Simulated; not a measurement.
# Pulling apart: 1,4-phenylene with thiolate ends, between Au (111) faces with adatoms, part 5 of 5

When does the contact break, and what does it conduct before?

DFT PBE, plane waves, PAW; relaxation of a junction, electrodes held but for their tips (the session's first sound run).

So far, conductance of the junction (G₀): step 3 (transmission between the leads, displacement -1.2 Å) 0.659; step 5 (displacement -0.6 Å) 0.522; step 7 (displacement 0 Å) 0.430; step 9 (displacement 0.5 Å) 0.580.

### 11. Transmission, displacement 1 Å

This step: DFT PBE, plane waves, PAW; transmission of a junction between electrodes.

The transmission is computed for this geometry in the same way.

The input, input.yaml:

```yaml
crystal:
  lattice:
    - [8.8246926292, 0.0, 0.0]
    - [4.4123463146, 7.6424079975, 0.0]
    - [0.0, 0.0, 23.4059468315]
  atoms:
    - { symbol: Au, position: [0.833333333, 0.833333333, 0.0] }
    - { symbol: Au, position: [0.833333333, 0.166666667, 0.0] }
    - { symbol: Au, position: [0.833333333, 0.5, 0.0] }
    - { symbol: Au, position: [0.166666667, 0.833333333, 0.0] }
    - { symbol: Au, position: [0.166666667, 0.166666667, 0.0] }
    - { symbol: Au, position: [0.166666667, 0.5, 0.0] }
    - { symbol: Au, position: [0.5, 0.833333333, 0.0] }
    - { symbol: Au, position: [0.5, 0.166666667, 0.0] }
    - { symbol: Au, position: [0.5, 0.5, 0.0] }
    - { symbol: Au, position: [0.944444444, 0.944444444, 0.102613969] }
    - { symbol: Au, position: [0.944444444, 0.277777778, 0.102613969] }
    - { symbol: Au, position: [0.944444444, 0.611111111, 0.102613969] }
    - { symbol: Au, position: [0.277777778, 0.944444444, 0.102613969] }
    - { symbol: Au, position: [0.277777778, 0.277777778, 0.102613969] }
    - { symbol: Au, position: [0.277777778, 0.611111111, 0.102613969] }
    - { symbol: Au, position: [0.611111111, 0.944444444, 0.102613969] }
    - { symbol: Au, position: [0.611111111, 0.277777778, 0.102613969] }
    - { symbol: Au, position: [0.611111111, 0.611111111, 0.102613969] }
    - { symbol: Au, position: [0.055555556, 0.055555556, 0.20522794] }
    - { symbol: Au, position: [0.055555556, 0.388888889, 0.20522794] }
    - { symbol: Au, position: [0.055555556, 0.722222222, 0.20522794] }
    - { symbol: Au, position: [0.388888889, 0.055555556, 0.20522794] }
    - { symbol: Au, position: [0.388888889, 0.388888889, 0.20522794] }
    - { symbol: Au, position: [0.388888889, 0.722222222, 0.20522794] }
    - { symbol: Au, position: [0.722222222, 0.055555556, 0.20522794] }
    - { symbol: Au, position: [0.722222222, 0.388888889, 0.20522794] }
    - { symbol: Au, position: [0.722222222, 0.722222222, 0.20522794] }
    - { symbol: Au, position: [0.5027387465, 0.4995636499, 0.2990760835] }
    - { symbol: S, position: [0.6738411134, 0.3753172662, 0.3791352943] }
    - { symbol: C, position: [0.5704154446, 0.4487801504, 0.4445153682] }
    - { symbol: C, position: [0.6730374206, 0.3678265022, 0.493917897] }
    - { symbol: C, position: [0.6039797203, 0.4180296808, 0.5481066878] }
    - { symbol: C, position: [0.4281772193, 0.5521622688, 0.5557169917] }
    - { symbol: C, position: [0.3256146562, 0.6331895633, 0.5063382098] }
    - { symbol: C, position: [0.3946100361, 0.5828469968, 0.4521361591] }
    - { symbol: S, position: [0.3252126019, 0.625309121, 0.6211731974] }
    - { symbol: H, position: [0.8086866496, 0.2641714554, 0.488478756] }
    - { symbol: H, position: [0.6840528264, 0.3548015462, 0.5856776679] }
    - { symbol: H, position: [0.1899295202, 0.7368784282, 0.5116149315] }
    - { symbol: H, position: [0.3141579581, 0.646321905, 0.4146699691] }
    - { symbol: Au, position: [0.497315299, 0.4999347917, 0.7009251636] }
    - { symbol: Au, position: [0.277777778, 0.277777778, 0.79477206] }
    - { symbol: Au, position: [0.277777778, 0.611111111, 0.79477206] }
    - { symbol: Au, position: [0.277777778, 0.944444444, 0.79477206] }
    - { symbol: Au, position: [0.611111111, 0.277777778, 0.79477206] }
    - { symbol: Au, position: [0.611111111, 0.611111111, 0.79477206] }
    - { symbol: Au, position: [0.611111111, 0.944444444, 0.79477206] }
    - { symbol: Au, position: [0.944444444, 0.277777778, 0.79477206] }
    - { symbol: Au, position: [0.944444444, 0.611111111, 0.79477206] }
    - { symbol: Au, position: [0.944444444, 0.944444444, 0.79477206] }
    - { symbol: Au, position: [0.388888889, 0.388888889, 0.897386031] }
    - { symbol: Au, position: [0.388888889, 0.722222222, 0.897386031] }
    - { symbol: Au, position: [0.388888889, 0.055555556, 0.897386031] }
    - { symbol: Au, position: [0.722222222, 0.388888889, 0.897386031] }
    - { symbol: Au, position: [0.722222222, 0.722222222, 0.897386031] }
    - { symbol: Au, position: [0.722222222, 0.055555556, 0.897386031] }
    - { symbol: Au, position: [0.055555556, 0.388888889, 0.897386031] }
    - { symbol: Au, position: [0.055555556, 0.722222222, 0.897386031] }
    - { symbol: Au, position: [0.055555556, 0.055555556, 0.897386031] }
kpoints:
  mp_grid: { grid: [4, 4, 1] }
scf:
  occupations: { method: fermi_dirac, width: 0.1 }
hamiltonian:
  xc: pbe
output:
  transmission:
    leads: [[50, 8]]
    e_range: [-0.42, 0.42]
    de: 0.035
    kmesh: [4, 4]
  write_potential: true
  write_density: true
  volumetric_format: npy
```

Command:

```
$ dft run input.yaml --threads 16 --pin off --max-ram 61440MiB --backend cuda --events-out ev --progress --plain --runs-dir out --max-vram 78GiB
```

Numbers of over 12 decimals in the logs are rounded to 6 here.

The program printed:

```text
[...]
Crystal: 59 atoms, lattice volume = 1578.542 Å³
Basis set: ecut = 420 eV, 30853 PW (Γ)
Bands: 560, of which v1, the nominal top of the filled ones, is band 467 counted from 1 (466 counted from 0)
Symmetry: 1 space group operations
[...]
k-points: 10 of 16 (time reversal used)
[...]
transmission: 325 of 350 steps passed
[...]
SCF converged after 10 iterations
[...]
--- Transmission ---
  basis      : 595 plane waves across, 35 finite elements along
  points     : 10, standing for a mesh of 4 x 4
  on the GPU : 10 of these points
[...]
filled         : 50.9 meV under the level at which it is neutral
    channels       : 7.437500e0 a spin
[...]
junction   : crystal 0 to crystal 0, 0.50 to 21.51 Å
    transmission   : 6.694807e-1 a spin
[...]
resistance     : 1.2723e-2 Ω µm² beyond half of each lead's own
```

Elapsed: 1.9 min, on 1 × NVIDIA GB200 with 16 threads of Arm Neoverse V2, shared host; peak memory 9.2 GiB; 16 min of CPU time.

Transmission, one spin against energy, zero at the Fermi level:

energy (eV), transmission, one spin and a bar:
```
   -0.420      0.081 ##
   -0.385      0.093 ##
   -0.350      0.109 ###
   -0.315      0.129 ###
   -0.280      0.161 ####
   -0.245      0.212 ######
   -0.210      0.283 ########
   -0.175      0.394 ############
   -0.140      0.566 #################
   -0.105      0.810 #########################
   -0.070      0.971 ##############################
   -0.035      0.876 ###########################
    0.000      0.669 ####################
    0.035      0.471 ##############
    0.070      0.268 ########
    0.105      0.192 #####
    0.140      0.129 ###
    0.175      0.098 ##
    0.210      0.075 ##
    0.245      0.059 #
    0.280      0.049 #
    0.315      0.046 #
    0.350      0.053 #
    0.385      0.043 
    0.420      0.028
```

The conductance is 0.628 G₀. The conductance is 1.1 times that of the last run that gave one. The lead's Hamiltonian steps by 39.6 meV, which the program calls too much for a lead. The largest term of the program's error estimate is 71 %, from the steps of its leads' Hamiltonians or their offsets.

### 12. Relaxation of the scattering region, displacement 1.6 Å

This step: DFT PBE, plane waves, PAW; relaxation of a junction, electrodes held but for their tips.

The electrodes are moved to a displacement of 1.6 Å, starting from the last relaxed geometry, with the added length put in thirds behind each tip atom and into one gap between the tips; the free atoms then relax.

The cell differs from the one that the last finished run ended in (c 23.406 → 24.006 Å).

The input, input.yaml:

```yaml
crystal:
  lattice:
    - [8.8246926292, 0.0, 0.0]
    - [4.4123463146, 7.6424079975, 0.0]
    - [0.0, 0.0, 24.0059468315]
  atoms:
    - { symbol: Au, position: [0.833333333, 0.833333333, 0.0] }
    - { symbol: Au, position: [0.833333333, 0.166666667, 0.0] }
    - { symbol: Au, position: [0.833333333, 0.5, 0.0] }
    - { symbol: Au, position: [0.166666667, 0.833333333, 0.0] }
    - { symbol: Au, position: [0.166666667, 0.166666667, 0.0] }
    - { symbol: Au, position: [0.166666667, 0.5, 0.0] }
    - { symbol: Au, position: [0.5, 0.833333333, 0.0] }
    - { symbol: Au, position: [0.5, 0.166666667, 0.0] }
    - { symbol: Au, position: [0.5, 0.5, 0.0] }
    - { symbol: Au, position: [0.944444444, 0.944444444, 0.100049255] }
    - { symbol: Au, position: [0.944444444, 0.277777778, 0.100049255] }
    - { symbol: Au, position: [0.944444444, 0.611111111, 0.100049255] }
    - { symbol: Au, position: [0.277777778, 0.944444444, 0.100049255] }
    - { symbol: Au, position: [0.277777778, 0.277777778, 0.100049255] }
    - { symbol: Au, position: [0.277777778, 0.611111111, 0.100049255] }
    - { symbol: Au, position: [0.611111111, 0.944444444, 0.100049255] }
    - { symbol: Au, position: [0.611111111, 0.277777778, 0.100049255] }
    - { symbol: Au, position: [0.611111111, 0.611111111, 0.100049255] }
    - { symbol: Au, position: [0.055555556, 0.055555556, 0.200098512] }
    - { symbol: Au, position: [0.055555556, 0.388888889, 0.200098512] }
    - { symbol: Au, position: [0.055555556, 0.722222222, 0.200098512] }
    - { symbol: Au, position: [0.388888889, 0.055555556, 0.200098512] }
    - { symbol: Au, position: [0.388888889, 0.388888889, 0.200098512] }
    - { symbol: Au, position: [0.388888889, 0.722222222, 0.200098512] }
    - { symbol: Au, position: [0.722222222, 0.055555556, 0.200098512] }
    - { symbol: Au, position: [0.722222222, 0.388888889, 0.200098512] }
    - { symbol: Au, position: [0.722222222, 0.722222222, 0.200098512] }
    - { symbol: Au, position: [0.502738746, 0.49956365, 0.299932303] }
    - { symbol: S, position: [0.673841113, 0.375317266, 0.377990529] }
    - { symbol: C, position: [0.570415445, 0.44878015, 0.441736506] }
    - { symbol: C, position: [0.673037421, 0.367826502, 0.489904277] }
    - { symbol: C, position: [0.60397972, 0.418029681, 0.551069953] }
    - { symbol: C, position: [0.428177219, 0.552162269, 0.558490046] }
    - { symbol: C, position: [0.325614656, 0.633189563, 0.502014159] }
    - { symbol: C, position: [0.394610036, 0.582846997, 0.449166824] }
    - { symbol: S, position: [0.325212602, 0.625309121, 0.622310252] }
    - { symbol: H, position: [0.80868665, 0.264171455, 0.484601081] }
    - { symbol: H, position: [0.684052826, 0.354801546, 0.587701891] }
    - { symbol: H, position: [0.18992952, 0.736878428, 0.515490265] }
    - { symbol: H, position: [0.314157958, 0.646321905, 0.412637057] }
    - { symbol: Au, position: [0.497315299, 0.499934792, 0.700068913] }
    - { symbol: Au, position: [0.277777778, 0.277777778, 0.799901488] }
    - { symbol: Au, position: [0.277777778, 0.611111111, 0.799901488] }
    - { symbol: Au, position: [0.277777778, 0.944444444, 0.799901488] }
    - { symbol: Au, position: [0.611111111, 0.277777778, 0.799901488] }
    - { symbol: Au, position: [0.611111111, 0.611111111, 0.799901488] }
    - { symbol: Au, position: [0.611111111, 0.944444444, 0.799901488] }
    - { symbol: Au, position: [0.944444444, 0.277777778, 0.799901488] }
    - { symbol: Au, position: [0.944444444, 0.611111111, 0.799901488] }
    - { symbol: Au, position: [0.944444444, 0.944444444, 0.799901488] }
    - { symbol: Au, position: [0.388888889, 0.388888889, 0.899950745] }
    - { symbol: Au, position: [0.388888889, 0.722222222, 0.899950745] }
    - { symbol: Au, position: [0.388888889, 0.055555556, 0.899950745] }
    - { symbol: Au, position: [0.722222222, 0.388888889, 0.899950745] }
    - { symbol: Au, position: [0.722222222, 0.722222222, 0.899950745] }
    - { symbol: Au, position: [0.722222222, 0.055555556, 0.899950745] }
    - { symbol: Au, position: [0.055555556, 0.388888889, 0.899950745] }
    - { symbol: Au, position: [0.055555556, 0.722222222, 0.899950745] }
    - { symbol: Au, position: [0.055555556, 0.055555556, 0.899950745] }
kpoints:
  mp_grid: { grid: [2, 2, 1] }
scf:
  occupations: { method: fermi_dirac, width: 0.1 }
hamiltonian:
  xc: pbe
relax:
  constraints:
    - { sites: [0, 1, 2, 3, 4, 5, 6, 7, 8, 9, 10, 11, 12, 13, 14, 15, 16, 17, 18, 19, 20, 21, 22, 23, 24, 25, 26, 41, 42, 43, 44, 45, 46, 47, 48, 49, 50, 51, 52, 53, 54, 55, 56, 57, 58] }
  f_tol: 0.05
  max_steps: 45
```

The program printed:

```text
[...]
Crystal: 59 atoms, lattice volume = 1619.007 Å³
Basis set: ecut = 420 eV, 31611 PW (Γ), exchange–correlation on 120×120×324 points (8 copies of the dense FFT grid, shifted against one another)
Bands: 560, of which v1, the nominal top of the filled ones, is band 467 counted from 1 (466 counted from 0)
Symmetry: 1 space group operations
[...]
k-points: 4
[...]
- { symbol: S, position: [0.347492, 0.589261, 0.622639] }
    - { symbol: H, position: [0.815270, 0.303295, 0.479967] }
    - { symbol: H, position: [0.715291, 0.363617, 0.577554] }
    - { symbol: H, position: [0.184064, 0.697300, 0.520045] }
    - { symbol: H, position: [0.284090, 0.637029, 0.422597] }
[...]
- { symbol: Au, position: [0.722222, 0.055555556, 0.899950745] }
    - { symbol: Au, position: [0.055556, 0.388889, 0.899950745] }
    - { symbol: Au, position: [0.055556, 0.722222, 0.899950745] }
    - { symbol: Au, position: [0.055556, 0.055555556, 0.899950745] }
[key lines of the parts left out:]
SCF converged after 8 iterations
```

Run time: 9.4 s. Hardware: 1 × NVIDIA GB200 with 16 threads; peak memory 1.7 GiB; 27 s of CPU time.

The largest force component on a free atom ends at 0.034 eV/Å, under the limit of 0.05. 

### 13. The series together

Times are for 1 × NVIDIA GB200 with 16 threads of Arm Neoverse V2, shared host. The runs compared:

| no. | displacement (Å) | energy at zero smearing less the lowest (eV) | time | memory (GiB) |
| --- | --- | --- | --- | --- |
| 1 | -1.2 | 0.7107 | 19 s | 1.6 |
| 2 | -0.6 | 0.4285 | 6.1 s | 1.6 |
| 3 | 0 | 0.2246 | 6.4 s | 1.6 |
| 4 | 0.5 | 0.07955 | 25 s | 1.6 |
| 5 | 1 | 0 | 9.8 s | 1.7 |
| 6 | 1.6 | 0.1468 | 9.4 s | 1.7 |

### 14. The open system, displacement 1.6 Å

This step: DFT PBE, plane waves, PAW; transmission of a junction between electrodes.

The transmission is computed for this geometry in the same way.

Changes to input.yaml since step 12:

```diff
@@ -33,16 +33,16 @@
     - { symbol: Au, position: [0.722222222, 0.722222222, 0.200098512] }
-    - { symbol: Au, position: [0.502738746, 0.49956365, 0.299932303] }
-    - { symbol: S, position: [0.673841113, 0.375317266, 0.377990529] }
-    - { symbol: C, position: [0.570415445, 0.44878015, 0.441736506] }
-    - { symbol: C, position: [0.673037421, 0.367826502, 0.489904277] }
-    - { symbol: C, position: [0.60397972, 0.418029681, 0.551069953] }
-    - { symbol: C, position: [0.428177219, 0.552162269, 0.558490046] }
-    - { symbol: C, position: [0.325614656, 0.633189563, 0.502014159] }
-    - { symbol: C, position: [0.394610036, 0.582846997, 0.449166824] }
-    - { symbol: S, position: [0.325212602, 0.625309121, 0.622310252] }
-    - { symbol: H, position: [0.80868665, 0.264171455, 0.484601081] }
-    - { symbol: H, position: [0.684052826, 0.354801546, 0.587701891] }
-    - { symbol: H, position: [0.18992952, 0.736878428, 0.515490265] }
-    - { symbol: H, position: [0.314157958, 0.646321905, 0.412637057] }
-    - { symbol: Au, position: [0.497315299, 0.499934792, 0.700068913] }
+    - { symbol: Au, position: [0.4970997818, 0.5015761016, 0.2939080986] }
+    - { symbol: S, position: [0.652090493, 0.4111872144, 0.3775284687] }
+    - { symbol: C, position: [0.5579175595, 0.4654939333, 0.4435675281] }
+    - { symbol: C, position: [0.6767345683, 0.3898644913, 0.489019726] }
+    - { symbol: C, position: [0.620772778, 0.423604584, 0.543829013] }
+    - { symbol: C, position: [0.4414272742, 0.53504976, 0.5565608221] }
+    - { symbol: C, position: [0.3226678629, 0.6106041336, 0.5111065848] }
+    - { symbol: C, position: [0.3786371815, 0.5769171354, 0.4562972429] }
+    - { symbol: S, position: [0.3474917814, 0.5892609597, 0.6226386463] }
+    - { symbol: H, position: [0.8152703068, 0.3032950061, 0.4799672296] }
+    - { symbol: H, position: [0.7152906321, 0.3636170744, 0.5775540891] }
+    - { symbol: H, position: [0.184063847, 0.6973000244, 0.5200451059] }
+    - { symbol: H, position: [0.2840895456, 0.6370293287, 0.4225974161] }
+    - { symbol: Au, position: [0.5030099357, 0.4984924307, 0.7060949461] }
     - { symbol: Au, position: [0.277777778, 0.277777778, 0.799901488] }
@@ -66,3 +66,3 @@
 kpoints:
-  mp_grid: { grid: [2, 2, 1] }
+  mp_grid: { grid: [4, 4, 1] }
 scf:
@@ -71,6 +71,10 @@
   xc: pbe
-relax:
-  constraints:
-    - { sites: [0, 1, 2, 3, 4, 5, 6, 7, 8, 9, 10, 11, 12, 13, 14, 15, 16, 17, 18, 19, 20, 21, 22, 23, 24, 25, 26, 41, 42, 43, 44, 45, 46, 47, 48, 49, 50, 51, 52, 53, 54, 55, 56, 57, 58] }
-  f_tol: 0.05
-  max_steps: 45
+output:
+  transmission:
+    leads: [[50, 8]]
+    e_range: [-0.42, 0.42]
+    de: 0.035
+    kmesh: [4, 4]
+  write_potential: true
+  write_density: true
+  volumetric_format: npy
```

The program printed:

```text
[...]
Crystal: 59 atoms, lattice volume = 1619.007 Å³
Basis set: ecut = 420 eV, 31611 PW (Γ)
Bands: 560, of which v1, the nominal top of the filled ones, is band 467 counted from 1 (466 counted from 0)
Symmetry: 1 space group operations
[...]
k-points: 10 of 16 (time reversal used)
[...]
transmission: 329 of 360 steps passed
[...]
SCF converged after 10 iterations
[...]
--- Transmission ---
  basis      : 595 plane waves across, 36 finite elements along
  points     : 10, standing for a mesh of 4 x 4
  on the GPU : 10 of these points
[...]
filled         : 52.0 meV under the level at which it is neutral
    channels       : 7.437500e0 a spin
[...]
junction   : crystal 0 to crystal 0, 0.50 to 22.11 Å
    transmission   : 7.402693e-1 a spin
[...]
resistance     : 1.1633e-2 Ω µm² beyond half of each lead's own
```

Wall time 2.1 min (1 × NVIDIA GB200 with 16 threads); peak memory 10 GiB.

Transmission, one spin against energy, zero at the Fermi level:

| energy (eV) | transmission, one spin |
| --- | --- |
| -0.420 | 0.0747 |
| -0.385 | 0.0857 |
| -0.350 | 0.0999 |
| -0.315 | 0.118 |
| -0.245 | 0.186 |
| -0.210 | 0.241 |
| -0.175 | 0.332 |
| -0.140 | 0.475 |
| -0.105 | 0.702 |
| -0.070 | 0.935 |
| -0.035 | 0.940 |
| 0.000 | 0.740 |
| 0.035 | 0.544 |
| 0.070 | 0.300 |
| 0.105 | 0.210 |
| 0.140 | 0.139 |
| 0.175 | 0.104 |
| 0.210 | 0.0790 |
| 0.245 | 0.0616 |
| 0.315 | 0.0490 |
| 0.350 | 0.0582 |
| 0.385 | 0.0370 |
| 0.420 | 0.0257 |

The conductance is 0.681 G₀. The conductance is 1.1 times that of the last run that gave one. The lead's Hamiltonian steps by 37.9 meV, which the program calls too much for a lead. The largest term of the program's error estimate is 76 %, from the steps of its leads' Hamiltonians or their offsets.

### 15. Side by side

Times are for 1 × NVIDIA GB200 with 16 threads of Arm Neoverse V2, shared host. The runs compared:

| no. | displacement (Å) | conductance at 300 K (G₀) | time | memory (GiB) |
| --- | --- | --- | --- | --- |
| 1 | -1.2 | 0.6586 | 2.4 min | 9.4 |
| 2 | -0.6 | 0.5222 | 2.7 min | 9.0 |
| 3 | 0 | 0.4299 | 2.2 min | 11 |
| 4 | 0.5 | 0.5803 | 1.9 min | 9.3 |
| 5 | 1 | 0.6279 | 1.9 min | 9.2 |
| 6 | 1.6 | 0.6815 | 2.1 min | 10 |

The runs together. Transmission against energy, zero at the Fermi level:

| energy (eV) | -1.2 | -0.6 | 0 | 0.5 | 1 | 1.6 |
| --- | --- | --- | --- | --- | --- | --- |
| -0.420 | 0.968 | 0.922 | 0.882 | 0.0761 | 0.0807 | 0.0747 |
| -0.385 | 0.964 | 0.886 | 0.815 | 0.088 | 0.0930 | 0.0857 |
| -0.350 | 0.958 | 0.854 | 0.763 | 0.104 | 0.109 | 0.0999 |
| -0.280 | 0.916 | 0.771 | 0.673 | 0.156 | 0.161 | 0.145 |
| -0.245 | 0.913 | 0.767 | 0.657 | 0.206 | 0.212 | 0.186 |
| -0.210 | 0.892 | 0.737 | 0.624 | 0.283 | 0.283 | 0.241 |
| -0.175 | 0.850 | 0.665 | 0.561 | 0.407 | 0.394 | 0.332 |
| -0.140 | 0.815 | 0.619 | 0.538 | 0.596 | 0.566 | 0.475 |
| -0.070 | 0.743 | 0.581 | 0.468 | 0.975 | 0.971 | 0.935 |
| -0.035 | 0.701 | 0.552 | 0.449 | 0.818 | 0.876 | 0.940 |
| 0.000 | 0.656 | 0.523 | 0.433 | 0.579 | 0.669 | 0.740 |
| 0.035 | 0.617 | 0.498 | 0.419 | 0.405 | 0.471 | 0.544 |
| 0.070 | 0.577 | 0.465 | 0.386 | 0.232 | 0.268 | 0.300 |
| 0.140 | 0.491 | 0.399 | 0.322 | 0.114 | 0.129 | 0.139 |
| 0.175 | 0.452 | 0.367 | 0.295 | 0.0874 | 0.0980 | 0.104 |
| 0.210 | 0.414 | 0.337 | 0.271 | 0.0681 | 0.0755 | 0.0790 |
| 0.245 | 0.366 | 0.298 | 0.240 | 0.0543 | 0.0595 | 0.0616 |
| 0.280 | 0.359 | 0.308 | 0.256 | 0.0453 | 0.0485 | 0.0503 |
| 0.350 | 0.442 | 0.446 | 0.414 | 0.0451 | 0.0528 | 0.0582 |
| 0.385 | 0.451 | 0.490 | 0.489 | 0.0433 | 0.0429 | 0.0370 |
| 0.420 | 0.412 | 0.460 | 0.479 | 0.0288 | 0.0280 | 0.0257 |

### 16. Summary of results

| Item | Value |
| --- | --- |
| conductance at -1.2 Å | 0.659 G₀ |
| conductance at -0.6 Å | 0.522 G₀ |
| conductance at 0 Å | 0.430 G₀ |
| conductance at 0.5 Å | 0.580 G₀ |
| conductance at 1.0 Å | 0.628 G₀ |
| conductance at 1.6 Å | 0.681 G₀ |
| largest mean force between two steps, from the relaxed energies | 0.39 nN |

In words: Along the trace the conductance goes from 0.659 G₀ to 0.681 G₀. The mean force, from the relaxations' energies at zero smearing, peaks at 0.39 nN between 1 and 1.6 Å, and it has not fallen to half of that by the last step, so the contact still bears load. Only 14 atoms are free. On the relaxations' thin mesh such forces are good to some tenths of a nN. Each step is relaxed from the one before without thermal motion; a real trace also samples thermal rearrangements. Transport is coherent and elastic here: the atoms are frozen, so scattering by vibrations plays no part. The free region is short: held atoms still bear up to 0.9 eV/Å after a relaxation. Spin-orbit coupling is left out, which matters for the bands of heavy atoms. In 6 runs the program finds the step of the lead's Hamiltonian too large, so longer leads may change the transmission. One term of the program's error estimate for a conductance, of a junction or of the perfect wire, reaches 76 % in this session. A cell with an odd number of electrons ran without spin; a level of the scatterer near the Fermi level could split if spin were allowed.

[Logs are printed without paths, hosts, clocks, repeated set-up lines and the standing remarks that a program may print on its own settings, such as how far it seeks lower states.]

[Hosts, paths, dates, database ids (printed as entryN), source tags and the programs' standing remarks are cut or masked in the printed files.]
